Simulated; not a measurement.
# What other settings do to the phonons of ZrSeS monolayer, Janus

Aim: a phonon run on ZrSeS monolayer, Janus at the usual settings, then tests of other inputs against it.

Program: an electronic-structure code. Level of theory: DFT PBEsol, scalar-relativistic, plane waves, PAW. Results are calculated unless marked as measured.

## 1. Starting point

The cell holds 3 atoms: 1 Zr, 1 S and 1 Se. Its edges and angles: a = 3.685 Å, b = 3.685 Å, c = 30.000 Å, α = 90.0°, β = 90.0°, γ = 120.0°. Vacuum lies along c.

## 2. Modes at Γ

The cell comes from relaxations at this level that are not shown. The zone centre comes first: it holds the modes that light can see, as far as symmetry allows. The response to a homogeneous field gives the Born charges and the dielectric tensor, and its change with displacement the Raman tensors.

File input.yaml:

```yaml
crystal:
  lattice:
    - [3.6850719989, 0.0, 0.0]
    - [-1.8425359995, 3.1913659658, 0.0]
    - [0.0, 0.0, 30.0]
  atoms:
    - { symbol: Zr, position: [0.0, 0.0, 0.3349301744] }
    - { symbol: S, position: [0.3333333333, 0.6666666667, 0.3812552825] }
    - { symbol: Se, position: [0.6666666667, 0.3333333333, 0.2804812097] }
  periodic: [true, true, false]
kpoints:
  mp_grid: { grid: [12, 12, 1] }
hamiltonian:
  xc: pbesol
scf:
  occupations: { method: fixed }
output:
  eigenvalues: true
phonons:
  method: dfpt
  dielectric: true
  raman: true
```

Launch:

```console
$ dft run input.yaml --threads 8 --pin off --max-ram 14336MiB --backend cpu --events-out ev --progress --plain --runs-dir out
```

Numbers of over 12 decimals in the logs are rounded to 6 here.

The log of the run:

```text
Warning: phonons.dielectric: true without phonons.rigid_motions: the static dielectric tensor ε⁰ will be withheld (ε∞, Z* and the rows of modes are given); for a crystal or a slab, whose only rigid motions are the translations, set phonons.rigid_motions: translations
Engine: dft, aarch64-unknown-linux-gnu
Pseudopotentials: kind: paw
Pseudopotential: Zr, paw, valence charge 12, recommended cutoff 420 eV (normal), Zr.paw
Pseudopotential: S, paw, valence charge 6, recommended cutoff 420 eV (normal), S.paw
Pseudopotential: Se, paw, valence charge 16, recommended cutoff 420 eV (normal), Se.paw
Functional definition: PBEsol
  exchange = pbesol_x
  correlation = pbesol_c
Crystal: 3 atoms, lattice volume = 352.812 Å³
Basis set: ecut = 420 eV, 6905 PW (Γ), exchange–correlation on 50×50×432 points (8 copies of the dense FFT grid, shifted against one another)
Bands: 21, of which v1, the nominal top of the filled ones, is band 17 counted from 1 (16 counted from 0)
Symmetry: 6 space group operations
k-points: 43 of 144 (irreducible under 2 space group operations, time reversal used)
Non-local potential: Zr, projectors of the file, l = 0: 3, l = 1: 2, l = 2: 2, l = 3: 2
Non-local potential: S, projectors of the file, l = 0: 2, l = 1: 2, l = 2: 2
Non-local potential: Se, projectors of the file, l = 0: 2, l = 1: 2, l = 2: 3, l = 3: 1
PAW form: soft (Blöchl's): semilocal exchange-correlation on the pseudo side does not see the compensation charge
PAW frozen core: Zr, regenerated for the run's functional, and the local potential with it (the file was generated under x = pbe(κ = 0.804, μ = 0.219515), c = pbe(β = 0.066725))
PAW frozen core: S, regenerated for the run's functional, and the local potential with it (the file was generated under x = pbe(κ = 0.804, μ = 0.219515), c = pbe(β = 0.066725))
PAW frozen core: Se, regenerated for the run's functional, and the local potential with it (the file was generated under x = pbe(κ = 0.804, μ = 0.219515), c = pbe(β = 0.066725))
PAW one-centre angular grid: Zr, 590 points (default); XC on 64 Gauss nodes
PAW one-centre angular grid: S, 110 points (default); XC on 64 Gauss nodes
PAW one-centre angular grid: Se, 590 points (default); XC on 64 Gauss nodes
Initial density: superposition of atomic densities (neutral atoms: chi_scale 0, normalization atom), corrected by the library's trained network
Initial wavefunctions: pseudopotential atomic-orbital guess
Functional: x = pbesol(κ = 0.804, μ = 0.123457), c = pbesol(β = 0.046)
SCF iter   1: F=—  HF=-10442.080195 eV  |F-HF|=—  |Δ(HF+E_count)|=         —  Δρ=2.24e-3  dr2=6.16e-2  ethr=1.77e-3  ⟨swp⟩=6.7  Hψ=4803  notcnv=0  defer=80
preconditioner: auto → none  [insulator: Δε(μ)=0.553 eV  Ē_g=7.608 eV  n_scr=16 (ndim 8)  ℏωp=7.9 eV  f_vac=0.775  ε∞_Penn≈2.1]
SCF iter   2: F=—  HF=-10442.122912 eV  |F-HF|=—  |Δ(HF+E_count)|=   4.27e-2  Δρ=3.45e-3  dr2=4.60e-1  ethr=1.81e-4  ⟨swp⟩=4.4  Hψ=2137  notcnv=0  defer=86  recentre
SCF iter   3: F=—  HF=-10442.073034 eV  |F-HF|=—  |Δ(HF+E_count)|=   4.99e-2  Δρ=1.13e-3  dr2=2.04e-2  ethr=1.81e-4  ⟨swp⟩=4.0  Hψ=1688  notcnv=0  defer=86
SCF iter   4: F=—  HF=-10442.071066 eV  |F-HF|=—  |Δ(HF+E_count)|=   1.97e-3  Δρ=5.22e-4  dr2=7.62e-4  ethr=6.00e-5  ⟨swp⟩=2.7  Hψ=1643  notcnv=0  defer=86
SCF iter   5: F=—  HF=-10442.071473 eV  |F-HF|=—  |Δ(HF+E_count)|=   4.07e-4  Δρ=2.12e-4  dr2=8.06e-5  ethr=2.24e-6  ⟨swp⟩=3.9  Hψ=2149  notcnv=0  defer=86
SCF iter   6: F=—  HF=-10442.071684 eV  |F-HF|=—  |Δ(HF+E_count)|=   2.11e-4  Δρ=6.32e-5  dr2=7.83e-6  ethr=2.37e-7  ⟨swp⟩=3.4  Hψ=1621  notcnv=0  defer=84
SCF iter   7: F=—  HF=-10442.071724 eV  |F-HF|=—  |Δ(HF+E_count)|=   4.01e-5  Δρ=8.07e-6  dr2=1.67e-7  ethr=2.30e-8  ⟨swp⟩=3.0  Hψ=1635  notcnv=0  defer=85
SCF iter   8: F=—  HF=-10442.071805 eV  |F-HF|=—  |Δ(HF+E_count)|=   8.09e-5  Δρ=3.31e-6  dr2=4.68e-8  ethr=4.92e-10  ⟨swp⟩=3.5  Hψ=2109  notcnv=0  defer=84
SCF iter   9: F=—  HF=-10442.071805 eV  |F-HF|=—  |Δ(HF+E_count)|=   2.63e-8  Δρ=6.95e-7  dr2=1.62e-9  ethr=1.38e-10  ⟨swp⟩=3.0  Hψ=1515  notcnv=0  defer=83
SCF iter  10: F=—  HF=-10442.071805 eV  |F-HF|=—  |Δ(HF+E_count)|=   1.40e-9  Δρ=2.59e-7  dr2=2.23e-10  ethr=4.76e-12  ⟨swp⟩=3.0  Hψ=1897  notcnv=0  defer=83
SCF iter  11: F=-10442.071805 eV  HF=-10442.071805 eV  |F-HF|=1.33e-10  |Δ(HF+E_count)|=  6.62e-10  Δρ=6.94e-8  dr2=2.46e-11  ethr=1.00e-12  ⟨swp⟩=19.3  Hψ=8013  notcnv=0
SCF 1 converged in 11 iterations: F = -10442.071805 eV  dr2 = 2.46e-11
  greatest PAW one-centre occupation: 1.000 electrons in one spin orbital (limit 2), on the Se atom at site 2 (counted from 0), in its partial waves of l = 2
DFPT response loops at Γ: preconditioner auto → none (the input reference at scf.mixing.eps_inf says where Resta's filter doesn't serve); β = 0.50; Broyden in place of MSR1
── the response to a field inside a basis, on 16×16×2 k-points: an SCF that follows is theirs, and a resumed run solves both again ──
Bands: 18, of which v1, the nominal top of the filled ones, is band 17 counted from 1 (16 counted from 0)
k-points: 136
Initial density: handed on by an earlier stage of this run
Initial wavefunctions: pseudopotential atomic-orbital guess (no wavefunctions were taken with the density)
Eigensolver: Dense (136 Hₖ)
SCF iter   1: F=—  HF=-10442.066573 eV  |F-HF|=—  |Δ(HF+E_count)|=         —  Δρ=4.34e-5  dr2=2.15e-6  ethr=1.00e-1
preconditioner: auto → none  [insulator: Δε(μ)=0.600 eV  Ē_g=6.174 eV  n_scr=16 (ndim 8)  ℏωp=7.9 eV  f_vac=0.775  ε∞_Penn≈2.6]
SCF iter   2: F=—  HF=-10442.066574 eV  |F-HF|=—  |Δ(HF+E_count)|=   1.88e-6  Δρ=2.40e-5  dr2=4.42e-6  ethr=6.33e-9
SCF iter   3: F=—  HF=-10442.066575 eV  |F-HF|=—  |Δ(HF+E_count)|=   9.57e-7  Δρ=2.32e-5  dr2=1.16e-5  ethr=6.33e-9  recentre
SCF iter   4: F=—  HF=-10442.066575 eV  |F-HF|=—  |Δ(HF+E_count)|=   8.60e-7  Δρ=7.23e-6  dr2=4.64e-7  ethr=6.33e-9
SCF iter   5: F=—  HF=-10442.066575 eV  |F-HF|=—  |Δ(HF+E_count)|=   6.56e-9  Δρ=2.02e-6  dr2=7.06e-9  ethr=1.36e-9
SCF iter   6: F=—  HF=-10442.066575 eV  |F-HF|=—  |Δ(HF+E_count)|=   2.24e-9  Δρ=4.71e-7  dr2=4.02e-10  ethr=2.08e-11
SCF iter   7: F=-10442.066575 eV  HF=-10442.066575 eV  |F-HF|=5.28e-11  |Δ(HF+E_count)|=  1.07e-10  Δρ=7.53e-8  dr2=1.18e-11  ethr=1.18e-12
SCF 1 converged in 7 iterations: F = -10442.066575 eV  dr2 = 1.18e-11
DFPT response loops at Γ: mixed as the last ones told, above
DFPT response loops at Γ: mixed as the last ones told, above
SCF converged after 11 iterations
Free energy (F): -10442.071805 eV
Harris-Foulkes:  -10442.071805 eV  (|F-HF|=1.33e-10)
Internal energy: -10442.071805 eV  (E = F + TS)
E sigma→0 (E₀):  -10442.071805 eV
Fermi energy:    -5.783778 eV
--- Per-component energies (eV) ---
  E_band       = -1003.780159
  E_kinetic    = 558.903124
  E_local      = -57201.217901  (includes V_loc(G=0)·N_el)
  E_nonlocal   = -484.783100
  E_hartree    = 28183.656510
  E_xc         = -360.754248
  E_vxc        = -376.771935  (∫ρ·V_xc dr)
  E_paw        = -5351.107141  (= ΣΔE_a)
  E_vpaw       = 132.776766  (= ΣTr[D̂ρ^β])
  E_aug_tail   = -0.000569  (compensation charges beyond the density's cutoff)
  E_ewald      = 24211.995400
  E_core_change = 1.236120  (= ΣΔE_core)
  E_smearing   = -0.000000  (= −TS)
  E_closure    = -0.000000  (closes the sum)
  Σ components = -10442.071805   (vs F -10442.071805, Δ=0.00e0)
--- Band table (eV; the first three rows and the last of 43) ---
  k-point 0: bands = [... 13 lower, -8.7153, -7.0445, -5.7838, -5.7838, -4.5880, -4.5880, -3.8029, -0.9766]
  k-point 1: bands = [... 13 lower, -8.6779, -6.8829, -6.3418, -6.0399, -4.5057, -4.2938, -3.6563, -1.4251]
  k-point 2: bands = [... 13 lower, -8.5897, -7.4278, -6.5779, -6.4449, -4.6089, -3.7935, -3.3658, -1.8402]
  k-point 42: bands = [... 13 lower, -8.7144, -8.2214, -8.0546, -7.2650, -4.0504, -3.5102, -2.7290, -1.5641]
--- Phonons (Γ-DFPT): 6 representative perturbations + reference, on 43 of 144 k-points (Σ response iterations 28) ---
  k mesh reduced under 2 symmetry operations, with k and −k counted as one. Each operation leaves every solved perturbation unchanged. A smaller set is not considered because the run solves the response to a homogeneous field
  ASR residual: 1.637e-4 → 0.000e0 eV/Å²; symmetrization residual: 7.939e-6 eV/Å²
  ASR residual per site (eV/Å²): 1.64e-4 9.23e-5 2.29e-5
  Γ frequencies (cm⁻¹): 0.00 0.00 0.00 116.58 116.58 223.08 223.08 227.63 319.46
  ε∞ (high-frequency dielectric tensor):
        3.799059     0.000000    -0.000000
        0.000000     3.799059     0.000000
       -0.000000     0.000000     1.165846
  α∞ (the layer's polarisability for a field applied outside it; Å, Gaussian; ε∞ is over the cell's 30.000 Å):
        6.682262     0.000000    -0.000000
        0.000000     6.682262     0.000000
       -0.000000     0.000000     0.395928
  ε⁰ (static dielectric tensor): not given — the deck does not say what the cell's rigid motions are, and on a molecule in a box or a wire the rigid rotations would enter the sum over the modes at Γ. For a crystal or a slab, whose only rigid motions are the translations, set phonons.rigid_motions: translations.
  Born effective charges Z* (e; rows j = field, columns β = displacement):
    site 0:
         7.33916    0.00000    0.00000
        -0.00000    7.33916   -0.00000
         0.00000   -0.00000    0.33884
    site 1:
        -3.78023   -0.00000   -0.00000
         0.00000   -3.78023    0.00000
        -0.00000    0.00000   -0.20015
    site 2:
        -3.55893   -0.00000    0.00000
         0.00000   -3.55893    0.00000
         0.00000   -0.00000   -0.13869
  Z* charge neutrality: 7.197e-4 e pre-enforcement
  solved inside a basis spanned on kpoints, on 16×16×2 k-points transformed towards the longest dipole: ε∞ is read to err by 1.3e-2, Z* by 4.8e-2 e (field_mesh: kpoints solves on kpoints); Z* is corrected for what the basis lacks
  Raman tensors (in the event stream and the table raman_tensors.tsv): an entry may err by 3.4e0 Å², one of the second-order susceptibility by 2.5e0 pm/V (basis, points and sum rule); their sum over the sites missed zero by 1.190e-3 Å² ahead of its enforcement
  optical modes at Γ without the LO–TO term, one row a degenerate level:
      ω (cm⁻¹)  modes    IR ((D/Å)²/amu)  static Raman (Å⁴/amu)  depolarisation
        116.58      2            33.4123               107.8868           0.750
        223.08      2            21.7999               178.1400           0.750
        227.63      1             0.0042              4524.8176           0.122
        319.46      1             0.0593              1199.4028           0.130
```

Wall time 5.6 min (8 threads of Arm Neoverse V2, shared host); peak memory 3.4 GiB.

Numbers from this step:

```
gap on the k-mesh                                       : 0.5727 eV
sum-rule residual before enforcement                    : 1.64e-4 eV/Å²
miss of the charge sum rule                             : 7.20e-4 e
estimated error of the dielectric tensor                : 0.01337
estimated error of the Born charges                     : 0.04844 e
point group                                             : 3m
area per atom                                           : 3.92 Å²
highest optical mode at the zone centre (no LO-TO term) : 319.5 cm⁻¹
lowest optical zone-centre mode                         : 116.6 cm⁻¹
largest Born charge (third of the trace)                : 5.006 e
```

Without the LO-TO term. Patterns of degenerate modes are one choice out of their space. The modes at Γ (shares of kinetic energy by element, %):

| mode | frequency (cm⁻¹) | symmetry | Zr % | S % | Se % |
| --- | --- | --- | --- | --- | --- |
| 1 | 0.0 | acoustic | 45 | 16 | 39 |
| 2 | 0.0 | acoustic | 45 | 16 | 39 |
| 3 | 0.0 | acoustic | 45 | 16 | 39 |
| 4 | 116.6 | E | 48 | 0 | 52 |
| 5 | 116.6 | E | 48 | 0 | 52 |
| 6 | 223.1 | E | 7 | 84 | 9 |
| 7 | 223.1 | E | 7 | 84 | 9 |
| 8 | 227.6 | A1 | 22 | 18 | 60 |
| 9 | 319.5 | A1 | 33 | 66 | 1 |

Displacements in mode 4 (116.6 cm⁻¹), the largest set to 1:
```
Zr1  0.00 -0.90  0.00
S2   0.00  0.10  0.00
Se3  0.00  1.00  0.00
```

Displacements in mode 9 (319.5 cm⁻¹), the largest set to 1:
```
Zr1  0.00  0.00 -0.42
S2   0.00  0.00  1.00
Se3  0.00  0.00  0.08
```

Before it was imposed, the acoustic sum rule was missed by 1.6e-4 eV/Å² and the charge sum rule by 7.2e-4 e. Small misses are needed for a sound result but don't prove that mesh and cutoff are converged. The lowest optical mode is real, 117 cm⁻¹.

## 3. Response at finite wavevector

Stability and thermal properties need the whole zone. Linear response on a 6×6×1 q mesh gives force constants as far as a supercell of that size would, and the tensors from the zone-centre run are typed in so that the long-range dipole term is interpolated apart.

input.yaml, the sections that differ from step 2:

```yaml
phonons:
  method: dfpt
  qmesh: [6, 6, 1]
  temperatures: { t_max: 1000, t_step: 50 }
  qpath:
    path:
      - [0.0, 0.0, 0.0]
      - [0.5, 0.0, 0.0]
      - [0.33333333, 0.33333333, 0.0]
      - [0.0, 0.0, 0.0]
    npoints: 10
  isolated: true
  non_analytic_term:
    high_frequency_dielectric_tensor: [[3.7991, 0.0, 0.0], [0.0, 3.7991, 0.0], [0.0, 0.0, 1.1658]]
    born_effective_charges:
      - { species: Zr, tensor: [[7.3392, 0.0, 0.0], [0.0, 7.3392, 0.0], [0.0, 0.0, 0.3388]] }
      - { species: S, tensor: [[-3.7802, 0.0, 0.0], [0.0, -3.7802, 0.0], [0.0, 0.0, -0.2002]] }
      - { species: Se, tensor: [[-3.5589, 0.0, 0.0], [0.0, -3.5589, 0.0], [0.0, 0.0, -0.1387]] }
    source: "zone-centre run at this cell"
# crystal, kpoints, hamiltonian, scf, output: as in step 2
```

The log of the run:

```text
Warning: phonons: the dynamical matrix that this run interpolates holds no multipole term above the dipole-dipole one, and a site of this crystal is no centre of inversion, so its interpolated transverse optical and acoustic branches and sound speeds can stay off near Gamma, and the density of states and the thermodynamics with them. What a run solves at a wave vector of phonons.qpoints, Gamma apart, where the deck admits one, is free of this, and under fd what a larger phonons.supercell samples
[...]
Crystal: 3 atoms, lattice volume = 352.812 Å³
Basis set: ecut = 420 eV, 6905 PW (Γ), exchange–correlation on 50×50×432 points (8 copies of the dense FFT grid, shifted against one another)
Bands: 21, of which v1, the nominal top of the filled ones, is band 17 counted from 1 (16 counted from 0)
Symmetry: 6 space group operations
k-points: 19 of 144 (time reversal used)
[...]
SCF iter   1: F=—  HF=-10442.080398 eV  |F-HF|=—  |Δ(HF+E_count)|=         —  Δρ=2.24e-3  dr2=6.13e-2  ethr=1.77e-3  ⟨swp⟩=6.6  Hψ=2095  notcnv=0  defer=34
[...]
SCF iter  11: F=-10442.071805 eV  HF=-10442.071805 eV  |F-HF|=1.35e-10  |Δ(HF+E_count)|=  5.24e-10  Δρ=5.53e-8  dr2=7.76e-12  ethr=1.00e-12  ⟨swp⟩=18.7  Hψ=3420  notcnv=0
SCF 1 converged in 11 iterations: F = -10442.071805 eV  dr2 = 7.76e-12
[...]
NSCF: frozen V_eff on 19 k-points
[...]
DFPT response loops at q = (0, 0, 0) (fractional): preconditioner auto → none (the input reference at scf.mixing.eps_inf says where Resta's filter doesn't serve); β = 0.50; Broyden in place of MSR1
[...]
SCF converged after 11 iterations
Free energy (F): -10442.071805 eV
[...]
Internal energy: -10442.071805 eV  (E = F + TS)
E sigma→0 (E₀):  -10442.071805 eV
Fermi energy:    -5.783779 eV
[...]
--- Band table (eV; the first three rows and the last of 19) ---
  k-point 0: bands = [... 13 lower, -8.7153, -7.0445, -5.7838, -5.7838, -4.5880, -4.5880, -3.8029, -0.9766]
  k-point 1: bands = [... 13 lower, -8.6779, -6.8829, -6.3418, -6.0399, -4.5057, -4.2938, -3.6563, -1.4251]
  k-point 2: bands = [... 13 lower, -8.5897, -7.4278, -6.5779, -6.4449, -4.6089, -3.7935, -3.3658, -1.8402]
  k-point 18: bands = [... 13 lower, -9.2861, -8.0903, -7.8778, -7.8115, -3.8110, -3.2920, -3.0381, -1.0915]
--- Phonons (Γ-DFPT): 6 representative perturbations + reference (Σ response iterations 29) ---
  ASR residual: 1.319e-4 → 0.000e0 eV/Å²; symmetrization residual: 2.973e-6 eV/Å²
  ASR residual per site (eV/Å²): 1.32e-4 5.15e-5 2.27e-5
  Γ frequencies (cm⁻¹): 0.00 0.00 0.00 116.58 116.58 223.08 223.08 227.63 319.46
--- Phonons (arbitrary-q DFPT): 7 irreducible q on the 6×6×1 mesh ---
  q = [0.0000, 0.0000, 0.0000] (star 1, of the zone-centre solve; hermiticity 3.93e-7, symmetrization 5.30e-11): -0.00 -0.00 -0.00 116.58 116.58 223.08 223.08 227.63 319.46
  q = [0.0000, 0.1667, 0.0000] (star 6, 9 solved perturbations on 78 of 144 k-point pairs; hermiticity 7.24e-7, symmetrization 5.73e-9): 17.84 50.68 82.46 123.71 179.59 220.56 223.07 294.04 309.55
[...]
q = [0.1667, 0.1667, 0.0000] (star 6, 6 solved perturbations in 666 linear systems a pass and spin channel, the states on 144 of 144 k-point pairs; hermiticity 1.38e-6, symmetrization 3.27e-9): 41.75 83.55 124.10 142.42 189.26 206.75 235.37 284.23 304.94
[...]
sum rule: each row above includes the acoustic sum rule's correction from the zone centre's row sums; it moved no ω² by more than (0.66 cm⁻¹)²
  mesh force constants: q→R imaginary residual 2.40e-18; ASR residual 1.319e-4 → 0.000e0 eV/Å²; symmetrization residual 5.329e-15 eV/Å²
  interpolated dispersion: 31 rows × 9 modes
  density of states and harmonic sums: on the 24×24×1 q-mesh, interpolated from the force constants of a 6×6×1 supercell (with the dipole–dipole term of supplied tensors)
  largest difference from the sums on the solved wave vectors: F 2.59e-2 eV, S 3.27e-5 and C_V 6.72e-6 eV/K
  zero-point energy: 0.100149 eV/cell   skipped modes (ω ≤ 0): 3   left out of the sums: 5.79e-4 of the cell's modes: C_V's classical limit lies that fraction below 3 k_B per atom; for a crystal, a wire or a layer, F and S can be off by more, and a phonons.interpolated_qmesh denser along its periods is the remedy for the sampling
```

It took 8.5 min on 8 threads; peak memory 2.9 GiB.

This step gave:

| Quantity | Value |
| --- | --- |
| sum-rule residual before enforcement | 1.32e-4 eV/Å² |
| lowest frequency on the path | 0 cm⁻¹ |
| highest frequency on the path or at a solved wavevector | 319.5 cm⁻¹ |
| mean frequency | 179.7 cm⁻¹ |
| lowest mode on the q mesh (acoustic modes at Γ apart) | 17.84 cm⁻¹ |
| zero-point energy per atom | 33.38 meV |
| heat capacity at 300 K | 23.18 J/(mol atoms K) |
| vibrational entropy at 300 K | 33.56 J/(mol atoms K) |

Frequencies (cm⁻¹) solved at each irreducible wavevector; negative means imaginary. Frequencies by wavevector, by row:

| q in reciprocal lattice units | star | mode 1 | mode 2 | mode 3 | mode 4 | mode 5 | mode 6 | mode 7 | mode 8 | mode 9 |
| --- | --- | --- | --- | --- | --- | --- | --- | --- | --- | --- |
| 0 0 0 | 1 | 0 | 0 | 0 | 116.6 | 116.6 | 223.1 | 223.1 | 227.6 | 319.5 |
| 0 0.1667 0 | 6 | 17.8 | 50.7 | 82.5 | 123.7 | 179.6 | 220.6 | 223.1 | 294 | 309.6 |
| 0 0.3333 0 | 6 | 51 | 86.6 | 121.4 | 135.3 | 185.6 | 212.7 | 223.2 | 278.8 | 307.9 |
| 0 -0.5 0 | 3 | 60.9 | 97.8 | 117.7 | 147.2 | 176.7 | 217.1 | 223 | 284.9 | 300.1 |
| 0.1667 0.1667 0 | 6 | 41.8 | 83.5 | 124.1 | 142.4 | 189.3 | 206.8 | 235.4 | 284.2 | 304.9 |
| 0.1667 0.3333 0 | 12 | 57.4 | 116.5 | 143.3 | 154 | 180.2 | 208.1 | 243.6 | 280.6 | 297.6 |
| 0.3333 0.3333 0 | 2 | 57.5 | 141.5 | 142.8 | 172.3 | 177 | 201.4 | 255 | 281.8 | 288 |

Symmetry leaves 7 wavevectors to solve. The lowest mode among them, the acoustic zeros apart, lies at q = (0, 0.167, 0) and is real, 17.8 cm⁻¹.

[end of part 1 of 2]

[Logs are printed without paths, hosts, clocks, repeated set-up lines and the standing remarks that a program may print on its own settings, such as how far it seeks lower states.]

[Hosts, paths, dates, database ids (printed as entryN), source tags and the programs' standing remarks are cut or masked in the printed files.]
